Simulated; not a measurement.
# AgSb2 (built on the sites of a database entry of Sb2Au): phonon inputs changed

Aim: a phonon run on AgSb2 (built on the sites of a database entry of Sb2Au) at the usual settings, then tests of other inputs against it.

Method: DFT LDA, scalar-relativistic, plane waves, PAW.

The structure was built from a prototype and need not be the compound's stable phase.

## (1) Set-up

The structure is cubic, space group Fm-3m (No. 225). The conventional cell has a = 6.708 Å, b = 6.708 Å, c = 6.708 Å, α = 90.00°, β = 90.00°, γ = 90.00°. Nearest to Sb lie 4 Ag at 2.90 Å. Nearest to Ag lie 8 Sb at 2.90 Å. Farther neighbours are not listed.

## (2) Zone-centre response

The cell comes from relaxations at this level that are not shown. The zone centre comes first: it holds the modes that light can see, as far as symmetry allows. No field response is asked, since the mesh shows no gap.

input.yaml reads:

```yaml
crystal:
  lattice:
    - [0.0, 3.354011377, 3.354011377]
    - [3.354011377, 0.0, 3.354011377]
    - [3.354011377, 3.354011377, 0.0]
  atoms:
    - { symbol: Sb, position: [0.25, 0.25, 0.25] }
    - { symbol: Sb, position: [0.75, 0.75, 0.75] }
    - { symbol: Ag, position: [0.0, 0.0, 0.0] }
kpoints:
  mp_grid: { grid: [10, 10, 10] }
hamiltonian:
  xc: lda
scf:
  occupations: { method: methfessel_paxton, width: 0.15 }
output:
  eigenvalues: true
phonons:
  method: dfpt
```

On the command line:

```sh
$ dft run input.yaml --threads 4 --pin off --max-ram 7168MiB --backend cpu --events-out ev --progress --plain --runs-dir out
```

Numbers of over 12 decimals in the logs are rounded to 6 here.

What it wrote:

```text
zone centre: on kpoints.mp_grid the ground state, and the responses unless they are solved on pairs of k-points, stand on 102 of the mesh's 1000 k-points, reduced under 8 symmetry operations, with k and −k counted as one. Each operation leaves every solved displacement unchanged or reverses it
Engine: dft, aarch64-unknown-linux-gnu
Pseudopotentials: kind: paw
Pseudopotential: Sb, paw, valence charge 15, recommended cutoff 420 eV (normal), Sb.paw
Pseudopotential: Ag, paw, valence charge 19, recommended cutoff 420 eV (normal), Ag.paw
Functional definition: SPW92
  exchange = slater_x
  correlation = pw_c
Crystal: 3 atoms, lattice volume = 75.461 Å³
Basis set: ecut = 420 eV, 1459 PW (Γ), exchange–correlation on 64×64×64 points (8 copies of the dense FFT grid, shifted against one another)
Bands: 30, of which v1, the nominal top of the filled ones, is band 25 counted from 1 (24 counted from 0)
Symmetry: 48 space group operations
k-points: 102 of 1000 (irreducible under 8 space group operations, time reversal used)
Non-local potential: Sb, projectors of the file, l = 0: 2, l = 1: 2, l = 2: 2, l = 3: 2
Non-local potential: Ag, projectors of the file, l = 0: 3, l = 1: 2, l = 2: 2, l = 3: 1
PAW form: soft (Blöchl's): semilocal exchange-correlation on the pseudo side does not see the compensation charge
PAW frozen core: Sb, regenerated for the run's functional, and the local potential with it (the file was generated under x = pbe(κ = 0.804, μ = 0.219515), c = pbe(β = 0.066725))
PAW frozen core: Ag, regenerated for the run's functional, and the local potential with it (the file was generated under x = pbe(κ = 0.804, μ = 0.219515), c = pbe(β = 0.066725))
PAW one-centre angular grid: Sb, 590 points (default); XC on 64 Gauss nodes
PAW one-centre angular grid: Ag, 590 points (default); XC on 64 Gauss nodes
Initial density: superposition of atomic densities (neutral atoms: chi_scale 0, normalization atom), corrected by the library's trained network
Initial wavefunctions: pseudopotential atomic-orbital guess
Functional: x = slater, c = lda
SCF iter   1: F=—  HF=-20129.371708 eV  |F-HF|=—  |Δ(HF+E_count)|=         —  Δρ=1.00e-2  dr2=6.02e-2  ethr=1.77e-3  ⟨swp⟩=6.2  Hψ=12645  notcnv=0
preconditioner: auto → LDOS  [metal: Δε(μ)=0.041 eV  Ē_g=8.861 eV  σ=0.150 eV  W_gap=0.22  n_scr=14 (ndim 8)  ℏωp=19.6 eV  f_vac=0.040  D(μ)=2.10/eV (n_scr^D=14)  β→1.0]
SCF iter   2: F=—  HF=-20129.360792 eV  |F-HF|=—  |Δ(HF+E_count)|=   1.09e-2  S|Δr|=    0.00e0  Δρ=4.74e-3  dr2=1.15e-2  ethr=1.23e-4  ⟨swp⟩=2.0  Hψ=6265  notcnv=0
SCF iter   3: F=—  HF=-20129.355787 eV  |F-HF|=—  |Δ(HF+E_count)|=   5.00e-3  S|Δr|=    0.00e0  Δρ=1.35e-3  dr2=1.22e-3  ethr=2.36e-5  ⟨swp⟩=2.0  Hψ=5456  notcnv=0
SCF iter   4: F=—  HF=-20129.355497 eV  |F-HF|=—  |Δ(HF+E_count)|=   2.90e-4  S|Δr|=    0.00e0  Δρ=2.26e-4  dr2=4.40e-5  ethr=2.50e-6  ⟨swp⟩=2.1  Hψ=3865  notcnv=0
SCF iter   5: F=—  HF=-20129.355486 eV  |F-HF|=—  |Δ(HF+E_count)|=   1.14e-5  S|Δr|=    0.00e0  Δρ=4.35e-5  dr2=1.54e-6  ethr=8.98e-8  ⟨swp⟩=2.6  Hψ=4658  notcnv=0
SCF iter   6: F=—  HF=-20129.355488 eV  |F-HF|=—  |Δ(HF+E_count)|=   2.22e-6  S|Δr|=    0.00e0  Δρ=4.83e-6  dr2=1.18e-8  ethr=3.13e-9  ⟨swp⟩=2.0  Hψ=5051  notcnv=0
SCF iter   7: F=—  HF=-20129.355488 eV  |F-HF|=—  |Δ(HF+E_count)|=   5.22e-9  S|Δr|=    0.00e0  Δρ=5.65e-7  dr2=2.76e-10  ethr=2.40e-11  ⟨swp⟩=2.0  Hψ=5253  notcnv=0
SCF iter   8: F=-20129.355488 eV  HF=-20129.355488 eV  |F-HF|=3.64e-12  |Δ(HF+E_count)|=  1.31e-10  S|Δr|=    0.00e0  Δρ=7.64e-8  dr2=4.01e-12  ethr=1.00e-12  ⟨swp⟩=8.0  Hψ=18039  notcnv=0
SCF 1 converged in 8 iterations: F = -20129.355488 eV  dr2 = 4.01e-12
  greatest PAW one-centre occupation: 1.002 electrons in one spin orbital (limit 2), on the Ag atom at site 2 (counted from 0), in its partial waves of l = 0
DFPT response loops at Γ: preconditioner auto → Kerker (q_TF=auto, 2.539 Å⁻¹) (partly filled bands, converged f_vac=0.044); β = 1.00, the filter's whole step (`scf.mixing.beta` (0.50) is not read by the response loops under this deck's `scf.mixing.preconditioner`; to damp them name `kerker` or `kerker_dos`, under which they read `scf.mixing.beta`, and type it under 1.00, their step now; both keys bind the ground state too); Broyden in place of MSR1
SCF converged after 8 iterations
Stability not checked: this state was not tested for a lower state beside it, because cold or Methfessel-Paxton smearing, or corrected tetrahedra, fill the levels in a way that the test cannot read (fill_not_monotonic; see scf.lower_state_search)
Free energy (F): -20129.355488 eV
Harris-Foulkes:  -20129.355488 eV  (|F-HF|=3.64e-12)
Internal energy: -20129.352890 eV  (E = F + TS)
E sigma→0 (E₀):  -20129.354839 eV
Entropy (-TS):   -0.002598 eV (-0.866 meV/atom)
Fermi energy:    11.947764 eV
--- Per-component energies (eV) ---
  E_band       = -635.403167
  E_kinetic    = 944.989665
  E_local      = -6059.218113  (includes V_loc(G=0)·N_el)
  E_nonlocal   = 817.516266
  E_hartree    = 2745.985219
  E_xc         = -460.669985
  E_vxc        = -430.812627  (∫ρ·V_xc dr)
  E_paw        = -12621.301570  (= ΣΔE_a)
  E_vpaw       = -1399.849077  (= ΣTr[D̂ρ^β])
  E_aug_tail   = 0.000253  (compensation charges beyond the density's cutoff)
  E_ewald      = -5498.497079
  E_core_change = 1.842455  (= ΣΔE_core)
  E_smearing   = -0.002598  (= −TS)
  E_closure    = -0.000000  (closes the sum)
  Σ components = -20129.355488   (vs F -20129.355488, Δ=0.00e0)
--- Band table (eV; the first three rows and the last of 102) ---
  k-point 0: bands = [... 21 lower, 11.2548, 11.2548, 11.2548, 12.8484, 12.8484, 12.8484, 14.9594, 14.9594, ... 1 higher]
  k-point 1: bands = [... 21 lower, 10.7088, 11.1094, 11.1094, 12.6580, 12.7465, 12.7465, 14.9295, 15.1621, ... 1 higher]
  k-point 2: bands = [... 21 lower, 9.8423, 10.7743, 10.7743, 12.1820, 12.4675, 12.4675, 15.1533, 15.7739, ... 1 higher]
  k-point 101: bands = [... 21 lower, 6.8741, 7.9191, 10.3982, 12.2412, 14.5512, 15.4027, 16.1212, 16.4912, ... 1 higher]
--- Phonons (Γ-DFPT): 2 representative perturbations + reference, on 102 of 1000 k-points (Σ response iterations 6) ---
  k mesh reduced under 8 symmetry operations, with k and −k counted as one. Each operation leaves every solved displacement unchanged or reverses it
  ASR residual: 1.066e-4 → 0.000e0 eV/Å²; symmetrization residual: 8.845e-5 eV/Å²
  ASR residual per site (eV/Å²): 1.07e-4 1.07e-4 6.43e-5
  Γ frequencies (cm⁻¹): 0.00 0.00 0.00 82.10 82.10 82.10 109.08 109.08 109.08
  non-analytic LO–TO correction: not included (Born effective charges unavailable; polar crystals: no LO–TO splitting at Γ)
```

Elapsed: 20 s, on 4 threads of Arm Neoverse V1, shared host; peak memory 0.98 GiB.

Reading the cycles: dr2 is the Hartree energy of the density residual (eV), the measure of convergence; HF is the Harris–Foulkes estimate of the energy, which meets the free energy F at convergence.

Numbers from this step:

- volume per atom: 25.15 Å³
- gap on the k-mesh: 0 eV
- sum-rule residual before enforcement: 1.07e-4 eV/Å²
- point group: m-3m
- highest optical mode at the zone centre (no LO-TO term): 109.1 cm⁻¹
- lowest optical zone-centre mode: 82.1 cm⁻¹

Patterns of degenerate modes are one choice out of their space. The modes at Γ (shares of kinetic energy by element, %):

```csv
mode,frequency (cm⁻¹),symmetry,Sb %,Ag %
1,0.0,acoustic,69,31
2,0.0,acoustic,69,31
3,0.0,acoustic,69,31
4,82.1,T2g,100,0
5,82.1,T2g,100,0
6,82.1,T2g,100,0
7,109.1,T1u,31,69
8,109.1,T1u,31,69
9,109.1,T1u,31,69
```

Displacements in mode 4 (82.1 cm⁻¹), the largest set to 1:
```
Sb1 -1.00 -0.02  0.19
Sb2  1.00  0.02 -0.19
Ag3  0.00  0.00  0.00
```

Displacements in mode 9 (109.1 cm⁻¹), the largest set to 1:
```
Sb1 -0.44 -0.32  0.30
Sb2 -0.44 -0.32  0.30
Ag3  1.00  0.72 -0.69
```

Before it was imposed, the acoustic sum rule was missed by 1.1e-4 eV/Å². Small misses are needed for a sound result but don't prove that mesh and cutoff are converged. The lowest optical mode is real, 82.1 cm⁻¹.

## (3) The dispersion

Stability and thermal properties need the whole zone. Linear response on a 2×2×2 q mesh gives force constants as far as a supercell of that size would.

Edit input.yaml of step 2 so:

```diff
@@ -19 +19,8 @@
   method: dfpt
+  qmesh: [2, 2, 2]
+  temperatures: { t_max: 1000, t_step: 50 }
+  qpath:
+    path:
+      - [[0.0, 0.0, 0.0], [0.5, 0.0, 0.5], [0.625, 0.25, 0.625]]
+      - [[0.375, 0.375, 0.75], [0.0, 0.0, 0.0], [0.5, 0.5, 0.5], [0.5, 0.25, 0.75], [0.5, 0.0, 0.5]]
+    npoints: 10
```

What it wrote:

```text
[...]
Crystal: 3 atoms, lattice volume = 75.461 Å³
Basis set: ecut = 420 eV, 1459 PW (Γ), exchange–correlation on 64×64×64 points (8 copies of the dense FFT grid, shifted against one another)
Bands: 30, of which v1, the nominal top of the filled ones, is band 25 counted from 1 (24 counted from 0)
Symmetry: 48 space group operations
k-points: 47 of 1000
[...]
SCF iter   1: F=—  HF=-20129.371750 eV  |F-HF|=—  |Δ(HF+E_count)|=         —  Δρ=1.00e-2  dr2=6.02e-2  ethr=1.77e-3  ⟨swp⟩=6.2  Hψ=5789  notcnv=0
[...]
SCF iter   8: F=-20129.355488 eV  HF=-20129.355488 eV  |F-HF|=3.64e-12  |Δ(HF+E_count)|=  1.27e-10  S|Δr|=    0.00e0  Δρ=7.61e-8  dr2=3.98e-12  ethr=1.00e-12  ⟨swp⟩=7.8  Hψ=8196  notcnv=0
SCF 1 converged in 8 iterations: F = -20129.355488 eV  dr2 = 3.98e-12
[...]
phonons: the bands overlap, so this run is a metal and interpolates without the dipole-dipole term. If the crystal is really an insulator or semiconductor, its LO-TO splitting is missing
NSCF: frozen V_eff on 47 k-points
WARN: eigensolver did not converge (k=23): 1 band(s) unlocked after 20 sweeps at ethr=1.60e-12 eV (storage-precision floor; scheduled 1.00e-12 eV) (lowest unlocked band 29, counted from 0; max residual 4.43e-6 eV among the unlocked bands, 4.43e-6 eV over every band; other slots of this pass that fall short are told together in one closing line; warning suppressed until the next SCF loop or pass starts)
WARN: eigensolver did not converge in 3 slots of this pass, the one above among them; of largest residual over every band (k=28): 1 band(s) unlocked (lowest unlocked band 29, counted from 0; max residual 9.61e-6 eV among the unlocked bands, 9.61e-6 eV over every band); of lowest unlocked band (k=23): band 29
[...]
DFPT response loops at q = (0, 0, 0) (fractional): preconditioner auto → Kerker (q_TF=auto, 2.539 Å⁻¹) (partly filled bands, converged f_vac=0.044); β = 1.00, the filter's whole step (`scf.mixing.beta` (0.50) is not read by the response loops under this deck's `scf.mixing.preconditioner`; to damp them name `kerker` or `kerker_dos`, under which they read `scf.mixing.beta`, and type it under 1.00, their step now; both keys bind the ground state too); Broyden in place of MSR1
[...]
SCF converged after 8 iterations
[...]
Free energy (F): -20129.355488 eV
[...]
Internal energy: -20129.352890 eV  (E = F + TS)
E sigma→0 (E₀):  -20129.354839 eV
Entropy (-TS):   -0.002598 eV (-0.866 meV/atom)
Fermi energy:    11.947764 eV
[...]
--- Band table (eV; the first three rows and the last of 47) ---
  k-point 0: bands = [... 21 lower, 11.2548, 11.2548, 11.2548, 12.8484, 12.8484, 12.8484, 14.9594, 14.9594, ... 1 higher]
  k-point 1: bands = [... 21 lower, 10.7088, 11.1094, 11.1094, 12.6580, 12.7465, 12.7465, 14.9295, 15.1621, ... 1 higher]
  k-point 2: bands = [... 21 lower, 9.8423, 10.7743, 10.7743, 12.1820, 12.4675, 12.4675, 15.1533, 15.7739, ... 1 higher]
  k-point 46: bands = [... 21 lower, 6.8741, 7.9191, 10.3982, 12.2412, 14.5512, 15.4027, 16.1212, 16.4912, ... 1 higher]
--- Phonons (Γ-DFPT): 2 representative perturbations + reference (Σ response iterations 6) ---
  ASR residual: 1.052e-4 → 0.000e0 eV/Å²; symmetrization residual: 8.881e-5 eV/Å²
  ASR residual per site (eV/Å²): 1.05e-4 1.05e-4 6.87e-5
  Γ frequencies (cm⁻¹): 0.00 0.00 0.00 82.10 82.10 82.10 109.08 109.08 109.08
--- Phonons (arbitrary-q DFPT): 3 irreducible q on the 2×2×2 mesh ---
  q = [0.0000, 0.0000, 0.0000] (star 1, of the zone-centre solve; hermiticity 5.43e-5, symmetrization 6.94e-12): -0.00 0.00 0.00 82.10 82.10 82.10 109.08 109.08 109.08
  q = [0.0000, 0.0000, -0.5000] (star 4, 2 solved perturbations on 282 of 1000 k-point pairs; hermiticity 3.93e-5, symmetrization 1.40e-5): 33.29 33.29 62.25 84.83 84.83 111.74 122.69 125.11 125.11
  q = [0.0000, -0.5000, -0.5000] (star 3, 4 solved perturbations in 546 linear systems a pass and spin channel, the states on 171 of 1000 k-point pairs; hermiticity 2.32e-5, symmetrization 3.60e-8): 37.95 37.95 65.22 65.22 78.00 93.08 108.81 111.43 111.43
  sum rule: each row above includes the acoustic sum rule's correction from the zone centre's row sums; it moved no ω² by more than (0.48 cm⁻¹)²
  mesh force constants: q→R imaginary residual 3.94e-17; ASR residual 1.052e-4 → 0.000e0 eV/Å²; symmetrization residual 3.997e-15 eV/Å²
  interpolated dispersion: 62 rows × 9 modes
  density of states and harmonic sums: on the 16×16×16 q-mesh, interpolated from the force constants of a 2×2×2 supercell (no non-analytic term)
  largest difference from the sums on the solved wave vectors: F 8.69e-2 eV, S 1.19e-4 and C_V 3.23e-5 eV/K
  zero-point energy: 0.046151 eV/cell   skipped modes (ω ≤ 0): 3   left out of the sums: 8.14e-5 of the cell's modes: C_V's classical limit lies that fraction below 3 k_B per atom; for a crystal, a wire or a layer, F and S can be off by more, and a phonons.interpolated_qmesh denser along its periods is the remedy for the sampling
```

Wall time 95 s (4 threads); peak memory 1.7 GiB; 6.2 min of CPU time.

Numbers from this step:

| Item | Value |
| --- | --- |
| sum-rule residual before enforcement | 1.05e-4 eV/Å² |
| lowest frequency on the path | 0 cm⁻¹ |
| highest frequency on the path or at a solved wavevector | 125.1 cm⁻¹ |
| mean frequency | 82.7 cm⁻¹ |
| Debye temperature (second moment) | 164 K |
| logarithmic mean frequency | 75.8 cm⁻¹ |
| lowest mode on the q mesh (acoustic modes at Γ apart) | 33.29 cm⁻¹ |
| zero-point energy per atom | 15.38 meV |
| heat capacity at 300 K | 24.57 J/(mol atoms K) |
| vibrational entropy at 300 K | 50.38 J/(mol atoms K) |

Frequencies (cm⁻¹) solved at each irreducible wavevector; negative means imaginary. Frequencies by wavevector, by row:

```csv
q in reciprocal lattice units,star,mode 1,mode 2,mode 3,mode 4,mode 5,mode 6,mode 7,mode 8,mode 9
0 0 0,1,0,0,0,82.1,82.1,82.1,109.1,109.1,109.1
0 0 -0.5,4,33.3,33.3,62.2,84.8,84.8,111.7,122.7,125.1,125.1
0 -0.5 -0.5,3,38,38,65.2,65.2,78,93.1,108.8,111.4,111.4
```

Symmetry leaves 3 wavevectors to solve. The lowest mode among them, the acoustic zeros apart, lies at q = (0, 0, -0.5) and is real, 33.3 cm⁻¹.

## (4) Test: SCF threshold 1e-05 eV

The change under test: SCF threshold 1e-05 eV. Left out, the threshold of a response run is 1e-10 eV or tighter, since second derivatives need a tighter ground state than energies do; the typed value is looser. Against the base run the input also has a cap on SCF iterations.

Edit input.yaml of step 3 so:

```diff
@@ -15,2 +15,4 @@
   occupations: { method: methfessel_paxton, width: 0.15 }
+  max_iter: 50
+  convergence: { dr2_threshold: 1.0e-05 }
 output:
```

What it wrote:

```text
Engine: dft, aarch64-unknown-linux-gnu
Pseudopotentials: kind: paw
Pseudopotential: Sb, paw, valence charge 15, recommended cutoff 420 eV (normal), Sb.paw
Pseudopotential: Ag, paw, valence charge 19, recommended cutoff 420 eV (normal), Ag.paw
Functional definition: SPW92
  exchange = slater_x
  correlation = pw_c
Crystal: 3 atoms, lattice volume = 75.461 Å³
Basis set: ecut = 420 eV, 1459 PW (Γ), exchange–correlation on 64×64×64 points (8 copies of the dense FFT grid, shifted against one another)
Bands: 30, of which v1, the nominal top of the filled ones, is band 25 counted from 1 (24 counted from 0)
Symmetry: 48 space group operations
k-points: 47 of 1000
Non-local potential: Sb, projectors of the file, l = 0: 2, l = 1: 2, l = 2: 2, l = 3: 2
Non-local potential: Ag, projectors of the file, l = 0: 3, l = 1: 2, l = 2: 2, l = 3: 1
PAW form: soft (Blöchl's): semilocal exchange-correlation on the pseudo side does not see the compensation charge
PAW frozen core: Sb, regenerated for the run's functional, and the local potential with it (the file was generated under x = pbe(κ = 0.804, μ = 0.219515), c = pbe(β = 0.066725))
PAW frozen core: Ag, regenerated for the run's functional, and the local potential with it (the file was generated under x = pbe(κ = 0.804, μ = 0.219515), c = pbe(β = 0.066725))
PAW one-centre angular grid: Sb, 590 points (default); XC on 64 Gauss nodes
PAW one-centre angular grid: Ag, 590 points (default); XC on 64 Gauss nodes
Initial density: superposition of atomic densities (neutral atoms: chi_scale 0, normalization atom), corrected by the library's trained network
Initial wavefunctions: pseudopotential atomic-orbital guess
Functional: x = slater, c = lda
SCF iter   1: F=—  HF=-20129.371750 eV  |F-HF|=—  |Δ(HF+E_count)|=         —  Δρ=1.00e-2  dr2=6.02e-2  ethr=1.77e-3  ⟨swp⟩=6.2  Hψ=5789  notcnv=0
preconditioner: auto → LDOS  [metal: Δε(μ)=0.041 eV  Ē_g=8.861 eV  σ=0.150 eV  W_gap=0.22  n_scr=14 (ndim 8)  ℏωp=19.6 eV  f_vac=0.040  D(μ)=2.10/eV (n_scr^D=14)  β→1.0]
SCF iter   2: F=—  HF=-20129.360782 eV  |F-HF|=—  |Δ(HF+E_count)|=   1.10e-2  S|Δr|=    0.00e0  Δρ=4.73e-3  dr2=1.15e-2  ethr=1.23e-4  ⟨swp⟩=2.0  Hψ=2888  notcnv=0
SCF iter   3: F=—  HF=-20129.355791 eV  |F-HF|=—  |Δ(HF+E_count)|=   4.99e-3  S|Δr|=    0.00e0  Δρ=1.35e-3  dr2=1.23e-3  ethr=2.35e-5  ⟨swp⟩=2.0  Hψ=2520  notcnv=0
SCF iter   4: F=—  HF=-20129.355498 eV  |F-HF|=—  |Δ(HF+E_count)|=   2.93e-4  S|Δr|=    0.00e0  Δρ=2.27e-4  dr2=4.42e-5  ethr=2.51e-6  ⟨swp⟩=2.1  Hψ=1801  notcnv=0
SCF iter   5: F=-20129.355487 eV  HF=-20129.355489 eV  |F-HF|=1.52e-6  |Δ(HF+E_count)|=   9.77e-6  S|Δr|=    0.00e0  Δρ=4.36e-5  dr2=1.54e-6  ethr=2.04e-8  ⟨swp⟩=13.8  Hψ=13512  notcnv=0
SCF 1 converged in 5 iterations: F = -20129.355487 eV  dr2 = 1.54e-6
[...]
phonons: the bands overlap, so this run is a metal and interpolates without the dipole-dipole term. If the crystal is really an insulator or semiconductor, its LO-TO splitting is missing
NSCF: frozen V_eff on 47 k-points
WARN: eigensolver did not converge (k=23): 1 band(s) unlocked after 20 sweeps at ethr=1.60e-12 eV (storage-precision floor; scheduled 1.00e-12 eV) (lowest unlocked band 29, counted from 0; max residual 4.40e-6 eV among the unlocked bands, 4.40e-6 eV over every band; other slots of this pass that fall short are told together in one closing line; warning suppressed until the next SCF loop or pass starts)
WARN: eigensolver did not converge in 3 slots of this pass, the one above among them; of largest residual over every band (k=28): 1 band(s) unlocked (lowest unlocked band 29, counted from 0; max residual 9.62e-6 eV among the unlocked bands, 9.62e-6 eV over every band); of lowest unlocked band (k=23): band 29
NSCF: frozen V_eff on 102 k-points
DFPT response loops at q = (0, 0, 0) (fractional): preconditioner auto → Kerker (q_TF=auto, 2.539 Å⁻¹) (partly filled bands, converged f_vac=0.044); β = 1.00, the filter's whole step (`scf.mixing.beta` (0.50) is not read by the response loops under this deck's `scf.mixing.preconditioner`; to damp them name `kerker` or `kerker_dos`, under which they read `scf.mixing.beta`, and type it under 1.00, their step now; both keys bind the ground state too); Broyden in place of MSR1
NSCF: frozen V_eff on 564 k-points
DFPT response loops at q = (0, 0, -0.5) (fractional): mixed as the last ones told, above
NSCF: frozen V_eff on 342 k-points
DFPT response loops at q = (0, -0.5, -0.5) (fractional): mixed as the last ones told, above
```

Wall time 68 s (4 threads); peak memory 1.7 GiB.

Residual by cycle:

cycle, log10 residual and a bar from the least value:
```
        1       -1.2 ##############################
        2       -1.9 #########################
        3       -2.9 ###################
        4       -4.4 ##########
        5       -5.8
```

The run was cut off at its time limit.

After 5 cycles the residual stands at 1.5e-6.

The program's message: “Warning: RAYON”

The fault put into the input: an SCF threshold too loose for phonons.

(Continued in part 2 of 2.)

[Logs are printed without paths, hosts, clocks, repeated set-up lines and the standing remarks that a program may print on its own settings, such as how far it seeks lower states.]

[Hosts, paths, dates, database ids (printed as entryN), source tags and the programs' standing remarks are cut or masked in the printed files.]
